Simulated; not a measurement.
## KRbLi2S2: complex band structure: the bulk crystal and its band edges

LDA DFT, plane waves, PAW files.

The structure was built from a prototype and need not be the compound's stable phase.

It takes space group P4mm (No. 99, tetragonal). The conventional cell has a = 4.242 Å, b = 4.242 Å, c = 6.942 Å, α = 90.00°, β = 90.00°, γ = 90.00°. K has 4 Li at 3.13 Å and 6 S at 3.17 to 3.56 Å nearest. Nearest to Rb lie 4 Li at 3.22 Å and 6 S at 3.22 to 3.69 Å and 4 K at 3.73 Å. Nearest to Li lie 4 S at 2.46 to 2.48 Å. Nearest to S lie 4 Li at 2.46 Å and 4 Rb at 3.22 Å and 2 K at 3.38 to 3.56 Å. S has 4 Li at 2.48 Å and 4 K at 3.17 Å and 2 Rb at 3.25 to 3.69 Å nearest. It derives from KLiS. Rb for part of the K in the KLiS structure of space group P4/nmm. Farther neighbours and most contacts between anions are not listed.

Numbers from this step:

```yaml
fermi_energy: 4.322 eV
gap_on_the_k_mesh: 3.006 eV
gap_on_path: 3.006 eV, by band count; negative where bands overlap
direct_gap_on_path: 3.087 eV
edge_places_on_path: 0, 0.4526 1/A along the path
```

Electronic bands along the path, in eV, zero at the Fermi level (highest filled level under fixed occupations); v1 is the highest filled band, c1 the lowest empty one:

```tsv
point	v4	v3	v2	v1	c1	c2	c3	c4
VBM	-1.21	-1.01	0.00	0.00	3.43	4.25	4.92	5.23
halfway	-1.18	-0.71	-0.04	-0.04	3.47	3.57	4.80	4.82
CBM	-1.14	-0.38	-0.08	-0.08	3.01	3.53	4.40	4.72
```

Valence density in the ac plane at fractional y = 0.000, with atoms of K and Li and S within 0.2 Å of it. It is the smooth field of the valence electrons, not physical close to the nuclei.

Values in e/Å³, 22 rows by 14 columns, each cell a mean:
```
5.0 2.1 0.2 0.1 0.1 0.1 0.1 0.1 0.1 0.1 0.1 0.1 0.6 3.1
0.9 0.4 0.1 0.0 0.0 0.1 0.1 0.1 0.1 0.1 0.0 0.0 0.1 0.5
0.1 0.1 0.0 0.0 0.0 0.1 0.1 0.1 0.1 0.0 0.0 0.0 0.0 0.1
0.0 0.0 0.0 0.0 0.1 0.2 0.2 0.3 0.2 0.1 0.1 0.0 0.0 0.0
0.0 0.0 0.0 0.1 0.2 0.5 0.9 1.1 0.8 0.4 0.1 0.1 0.0 0.0
0.0 0.0 0.1 0.1 0.5 1.6 2.8 3.2 2.5 1.1 0.3 0.1 0.0 0.0
0.0 0.0 0.1 0.2 0.8 2.6 3.9 4.2 3.6 1.8 0.5 0.1 0.0 0.0
0.0 0.0 0.1 0.2 0.9 2.7 4.0 4.2 3.7 1.9 0.6 0.1 0.0 0.0
0.0 0.0 0.0 0.1 0.5 1.7 2.9 3.2 2.5 1.2 0.3 0.1 0.0 0.0
0.0 0.0 0.0 0.1 0.2 0.6 1.1 1.4 1.0 0.4 0.2 0.0 0.0 0.0
0.0 0.0 0.0 0.0 0.1 0.2 0.3 0.3 0.2 0.1 0.1 0.0 0.0 0.0
0.0 0.0 0.0 0.0 0.0 0.1 0.1 0.1 0.1 0.1 0.0 0.0 0.0 0.0
0.0 0.0 0.0 0.0 0.1 0.1 0.1 0.1 0.1 0.1 0.0 0.0 0.0 0.0
0.0 0.0 0.0 0.1 0.1 0.1 0.2 0.2 0.2 0.1 0.1 0.0 0.0 0.0
0.0 0.0 0.1 0.1 0.2 0.3 0.4 0.5 0.4 0.3 0.2 0.1 0.0 0.0
0.0 0.0 0.1 0.2 0.4 0.7 0.9 1.0 0.9 0.6 0.3 0.1 0.1 0.0
0.0 0.1 0.1 0.3 0.6 1.0 1.0 0.9 1.1 0.9 0.5 0.2 0.1 0.1
0.0 0.1 0.2 0.4 0.8 1.1 0.6 0.2 0.8 1.0 0.6 0.3 0.1 0.1
0.1 0.1 0.2 0.3 0.7 1.1 0.8 0.5 0.9 1.0 0.6 0.3 0.1 0.1
0.2 0.1 0.1 0.3 0.5 0.9 1.1 1.1 1.0 0.8 0.4 0.2 0.1 0.1
2.8 1.1 0.2 0.2 0.3 0.5 0.7 0.7 0.6 0.4 0.3 0.2 0.3 1.7
7.6 3.2 0.3 0.1 0.2 0.2 0.3 0.3 0.3 0.2 0.1 0.1 0.9 4.8
```
Columns run along a (4.2 Å), rows up along c (6.9 Å). Atoms in or near the plane, at fractional coordinates: K at (0.50, 0.67), Li at (0.00, 0.00), S at (0.50, 0.18).

Electrostatic potential energy in the ac plane at fractional y = 0.000, with atoms of K and Li and S within 0.2 Å of it. With pseudopotentials it is smooth inside the atoms' cores, unlike the true potential.

Ten even steps from '_' (-36 eV) to '@' (9 eV), each cell a mean:
```
::==##@@@@@@@@@@@@@@@@%%**--
++**%%@@@@@@@@@@@@@@@@@@%%**
%%@@@@@@@@@@@@@@@@@@@@@@@@%%
@@@@@@@@@@%%%%%%%%@@@@@@@@@@
@@@@@@@@%%##++++**##%%@@@@@@
@@@@@@%%##--____..++%%@@@@@@
@@@@@@%%**..______::##@@@@@@
@@@@@@%%++..______::##%%@@@@
@@@@@@%%##--____..==##@@@@@@
@@@@@@@@%%**====++##%%@@@@@@
@@@@@@@@@@%%%%%%%%%%@@@@@@@@
@@@@@@@@@@@@@@@@@@@@@@@@@@@@
@@@@@@@@@@@@@@@@@@@@@@@@@@@@
@@@@@@@@@@@@@@@@@@@@@@@@@@@@
@@@@@@@@@@@@%%%%@@@@@@@@@@@@
@@@@@@@@@@**==--++%%@@@@@@@@
@@@@@@@@##--......++%%@@@@@@
@@@@@@@@**..::--..::##@@@@@@
@@@@@@@@**....::..--%%@@@@@@
##%%@@@@%%==....::**%%@@%%##
--++%%@@@@%%##**##%%@@@@##==
__--##@@@@@@@@@@@@@@@@%%++::
```
Columns run along a (4.2 Å; values clipped at the 3rd and 97th percentile), rows up along c (6.9 Å). Atoms in or near the plane, at fractional coordinates: K at (0.50, 0.67), Li at (0.00, 0.00), S at (0.50, 0.18).

ELF in the ac plane at fractional y = 0.000, with atoms of K and Li and S within 0.2 Å of it. It is the smooth field of the valence electrons, not physical close to the nuclei.

Ten even steps from '0' (0.07 × 1e-1) to '9' (9.80 × 1e-1), each cell a mean:
```
96002445431028
31000111110002
00000000000000
00000234310000
00002688751000
00016888884000
00037876886100
00048876887200
00037888886100
00014788863000
00001244320000
00000000000000
00012222221000
00135677764200
00257888886410
01478888888620
01578864688741
02688610388741
01588731488740
00278876788610
73047888887215
97015777774039
```
Columns run along a (4.2 Å), rows up along c (6.9 Å). Atoms in or near the plane, at fractional coordinates: K at (0.50, 0.67), Li at (0.00, 0.00), S at (0.50, 0.18).

**Question.** Which input gives these results?

The system, level and task follow from the heading and the kind of results. Meshes, cutoffs and thresholds can't be read from the results; these are the ones that the run used.

File input.yaml:

```yaml
crystal:
  lattice:
    - [4.2422226849, 0.0, 0.0]
    - [0.0, 4.2422226849, 0.0]
    - [0.0, 0.0, 6.9419760643]
  atoms:
    - { symbol: K, position: [0.5, 0.0, 0.6655206933] }
    - { symbol: Rb, position: [0.0, 0.5, 0.3461750585] }
    - { symbol: Li, position: [0.5, 0.5, -0.0020456462] }
    - { symbol: Li, position: [0.0, 0.0, -0.0020456462] }
    - { symbol: S, position: [0.5, 0.0, 0.1783368857] }
    - { symbol: S, position: [0.0, 0.5, 0.8140586549] }
kpoints:
  mp_grid: { grid: [6, 6, 4] }
  band_path: { path: [VBM, CBM], npoints: 30 }
scf:
  occupations: { method: fixed }
hamiltonian:
  xc: lda
output:
  eigenvalues: true
  write_potential: true
  write_density: true
  volumetric_format: npy
  elf: true
```

Run with:

```sh
$ dft run input.yaml --threads 2 --pin off --max-ram 4096MiB --backend cpu --events-out ev --progress --plain --runs-dir out
```

Wall times in the study that this comes from, which may hold more runs than are used here (KRbLi2S2, 6 atoms, cutoff 420 eV), all on 2 threads of Arm Neoverse V2, shared host:

| run | level | k-mesh | runs | wall time |
| --- | --- | --- | --- | --- |
| cell relaxation | LDA | 6×6×4 | 1 | 18 s |
| SCF and bands | LDA | 6×6×4 | 1 | 17 s |
| SCF and transmission | LDA | 6×6×4 | 2 | 19 to 25 s each |
| SCF and transmission | LDA | 6×4×6 | 1 | 71 s |
| SCF and bands | PBEsol | 6×6×4 | 1 | 17 s |
| SCF and transmission | PBEsol | 6×6×4 | 1 | 25 s |
| SCF and transmission (altered settings) | LDA, spin-orbit | 8×8×5 | 1 | 2.7 min |

[Logs are printed without paths, hosts, clocks, repeated set-up lines and the standing remarks that a program may print on its own settings, such as how far it seeks lower states.]

[Hosts, paths, dates, database ids (printed as entryN), source tags and the programs' standing remarks are cut or masked in the printed files.]
